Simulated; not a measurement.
# What other settings do to the phonons of LiMgF3 (model cell, started as cubic perovskite with Mg in the octahedra), part 2 of 2

Aim: a phonon run on LiMgF3 (model cell, started as cubic perovskite with Mg in the octahedra) at the usual settings, then tests of other inputs against it.

DFT PBEsol, scalar-relativistic, plane waves, PAW; PAW set soft_1.

So far, highest frequency on the path or at a solved wavevector (cm⁻¹): step 3 (the dispersion) 663.

The structure was built from a prototype and need not be the compound's stable phase.

### Step 4. Test: Anderson mixing at beta 1.5

The change under test: Anderson mixing at beta 1.5. Strong mixing can keep the SCF from settling. Against the base run the input also has no typed dielectric and Born tensors, no q mesh and a cap on SCF iterations.

This step: DFT PBEsol, scalar-relativistic, plane waves, PAW.

File input.yaml:

```yaml
crystal:
  lattice:
    - [3.8727366541, 0.0, 0.0]
    - [0.0, 3.8727366541, 0.0]
    - [0.0, 0.0, 3.8727366541]
  atoms:
    - { symbol: Li, position: [0.0, 0.0, 0.0] }
    - { symbol: Mg, position: [0.5, 0.5, 0.5] }
    - { symbol: F, position: [0.5, 0.5, 0.0] }
    - { symbol: F, position: [0.5, 0.0, 0.5] }
    - { symbol: F, position: [0.0, 0.5, 0.5] }
kpoints:
  mp_grid: { grid: [8, 8, 8] }
hamiltonian:
  xc: pbesol
  pseudopotentials: { kind: paw, paw: { folder: soft_1 }, xc_functional: pbe }
scf:
  occupations: { method: fixed }
  max_iter: 50
  mixing: { algorithm: anderson, beta: 1.5, ndim: 1, preconditioner: none }
output:
  eigenvalues: true
phonons:
  method: dfpt
```

Run with:

```console
dft run input.yaml --threads 8 --pin off --max-ram 16384MiB --backend cpu --events-out ev --progress --plain --runs-dir out
```

Numbers of over 12 decimals in the logs are rounded to 6 here.

What it wrote:

```text
Error: invalid value for `scf.mixing.beta`: must be finite and in (0, 1]; got 1.5
```

The job ended after 0.02 s (8 threads of INTEL XEON PLATINUM 8581C at 2.30GHz (Emerald Rapids), shared host; peak memory 0.04 GiB).

The input was rejected at the start.

The program's message: “Error: invalid value for `scf.mixing.beta`: must be finite and in (0, 1]; got 1.5”

The fault put into the input: mixing far too strong.

### Step 5. Test: a typed displacement of 0.01 Å

The change under test: a typed displacement of 0.01 Å. A short step drowns in force noise and a long one picks up anharmonic terms. Against the base run the input also has finite displacements, to which this key belongs, in place of linear response, in the unit cell and no typed dielectric and Born tensors.

This step: DFT PBEsol, scalar-relativistic, plane waves, PAW; PAW set soft_1.

Edit input.yaml of step 4 so:

```diff
@@ -18,4 +18,2 @@
   occupations: { method: fixed }
-  max_iter: 50
-  mixing: { algorithm: anderson, beta: 1.5, ndim: 1, preconditioner: none }
 output:
@@ -23,2 +21,4 @@
 phonons:
-  method: dfpt
+  method: fd
+  supercell: [1, 1, 1]
+  amplitude: 0.01
```

What it wrote:

```text
[...]
Crystal: 5 atoms, lattice volume = 58.084 Å³
Basis set: ecut = 420 eV, 1141 PW (Γ), exchange–correlation on 54×54×54 points (8 copies of the dense FFT grid, shifted against one another)
Bands: 22, of which v1, the nominal top of the filled ones, is band 17 counted from 1 (16 counted from 0)
Symmetry: 48 space group operations
k-points: 35 of 512
[...]
SCF iter   1: F=—  HF=-4524.807725 eV  |F-HF|=—  |Δ(HF+E_count)|=         —  Δρ=1.02e-1  dr2=4.24e0  ethr=3.10e-3  ⟨swp⟩=4.4  Hψ=3356  notcnv=0  defer=72
[...]
SCF iter   9: F=-4523.439971 eV  HF=-4523.439971 eV  |F-HF|=8.01e-10  |Δ(HF+E_count)|=   2.91e-8  Δρ=1.03e-6  dr2=4.63e-10  ethr=2.94e-12  ⟨swp⟩=8.9  Hψ=4147  notcnv=0
SCF 1 converged in 9 iterations: F = -4523.439971 eV  dr2 = 4.63e-10
[...]
Symmetry: 6 space group operations
k-points: 65 of 512 (time reversal used)
[...]
iter 1 solved again at ethr=3.16e-7 eV; its pass at ethr=3.10e-3 eV (dr2=1.08e-4 eV) is discarded
[...]
SCF iter   7: F=-4523.440015 eV  HF=-4523.440015 eV  |F-HF|=3.17e-10  |Δ(HF+E_count)|=  8.09e-10  Δρ=5.62e-7  dr2=8.26e-11  ethr=1.00e-12  ⟨swp⟩=3.4  Hψ=6002  notcnv=0
SCF 2 converged in 7 iterations: F = -4523.440015 eV  dr2 = 8.26e-11
[...]
SCF iter   8: F=-4523.439342 eV  HF=-4523.439342 eV  |F-HF|=4.55e-12  |Δ(HF+E_count)|=  3.46e-11  Δρ=3.26e-7  dr2=3.93e-11  ethr=1.00e-12  ⟨swp⟩=4.6  Hψ=4855  notcnv=0
SCF 3 converged in 8 iterations: F = -4523.439342 eV  dr2 = 3.93e-11
Symmetry: 2 space group operations
k-points: 150 of 512 (time reversal used)
[...]
SCF iter   8: F=-4523.439665 eV  HF=-4523.439665 eV  |F-HF|=3.73e-11  |Δ(HF+E_count)|=  5.37e-11  Δρ=4.07e-7  dr2=5.49e-11  ethr=1.00e-12  ⟨swp⟩=4.2  Hψ=10810  notcnv=0
SCF 4 converged in 8 iterations: F = -4523.439665 eV  dr2 = 5.49e-11
SCF converged after 9 iterations
Free energy (F): -4523.439971 eV
[...]
Internal energy: -4523.439971 eV  (E = F + TS)
E sigma→0 (E₀):  -4523.439971 eV
Fermi energy:    0.931917 eV
[...]
--- Band table (eV; the first three rows and the last of 35) ---
  k-point 0: bands = [... 13 lower, 0.2346, 0.4396, 0.4396, 0.4396, 6.8136, 13.9626, 13.9626, 13.9626, ... 1 higher]
  k-point 1: bands = [... 13 lower, 0.2030, 0.2684, 0.4145, 0.4145, 7.0463, 12.9157, 13.8491, 13.8491, ... 1 higher]
  k-point 2: bands = [... 13 lower, 0.0561, 0.1274, 0.3892, 0.3892, 7.6581, 11.6717, 13.6051, 13.6051, ... 1 higher]
  k-point 34: bands = [... 13 lower, -0.2769, 0.9319, 0.9319, 0.9319, 10.7911, 12.2973, 12.2973, 12.2973, ... 1 higher]
--- Phonons: 3 displaced members + reference (amplitude 0.01 Å, Σ member SCF iterations 23) ---
  symmetry images taken by strict's conditions (phonons.symmetry_images: auto; settled by no image being taken that strict refuses)
  ASR residual: 1.788e-3 → 0.000e0 eV/Å²; symmetrization residual: 2.050e-4 eV/Å²
  largest component of a force at the reference: 3.4e-29 eV/Å
  ASR residual per site (eV/Å²): 2.32e-4 1.79e-3 1.14e-3 1.14e-3 1.14e-3
[...]
```

Run time: 2.7 s. Hardware: 8 threads; peak memory 0.59 GiB.

Numbers from this step:

```yaml
sum_rule_residual_before_enforcement: 0.001788 eV/Å²
```

Without the LO-TO term. Patterns of degenerate modes are one choice out of their space. The modes at Γ (shares of kinetic energy by element, %) (negative means imaginary):

```csv
mode,frequency (cm⁻¹),symmetry,Li %,Mg %,F %
1,-228.2,T1u,82,0,17
2,-228.2,T1u,82,0,17
3,-228.2,T1u,82,0,17
4,0.0,acoustic,8,28,65
5,0.0,acoustic,8,28,65
6,0.0,acoustic,8,28,65
7,89.7,T2u,0,0,100
8,89.7,T2u,0,0,100
9,89.7,T2u,0,0,100
10,293.8,T1u,10,40,51
11,293.8,T1u,10,40,51
12,293.8,T1u,10,40,51
13,572.2,T1u,0,33,67
14,572.2,T1u,0,33,67
15,572.2,T1u,0,33,67
```

With finite displacements and a typed displacement of 0.01 Å in place of linear response, the modes at Γ move by less than 0.1 cm⁻¹.

### Step 6. Outcome

```
highest optical mode at the zone centre (no LO-TO term), base                           : 572 cm⁻¹
lowest optical zone-centre mode, base                                                   : -228 cm⁻¹
highest optical mode at the zone centre (no LO-TO term), a typed displacement of 0.01 Å : 572 cm⁻¹
lowest optical zone-centre mode, a typed displacement of 0.01 Å                         : -228 cm⁻¹
```

**Reading.** With Anderson mixing at beta 1.5 the run was refused at the start: mixing far too strong. With finite displacements and a typed displacement of 0.01 Å in place of linear response, the modes at Γ move by less than 0.1 cm⁻¹. The base run itself has imaginary modes: it ran to its end, but the structure is not a minimum. The PAW files were made for PBE and serve the other functionals too. The starting cell was built on a prototype and not taken from a measurement, so the phase need not exist. These are harmonic frequencies at zero temperature: anharmonic shifts, linewidths and thermal expansion are left out.

[Logs are printed without paths, hosts, clocks, repeated set-up lines and the standing remarks that a program may print on its own settings, such as how far it seeks lower states.]

[Hosts, paths, dates, database ids (printed as entryN), source tags and the programs' standing remarks are cut or masked in the printed files.]
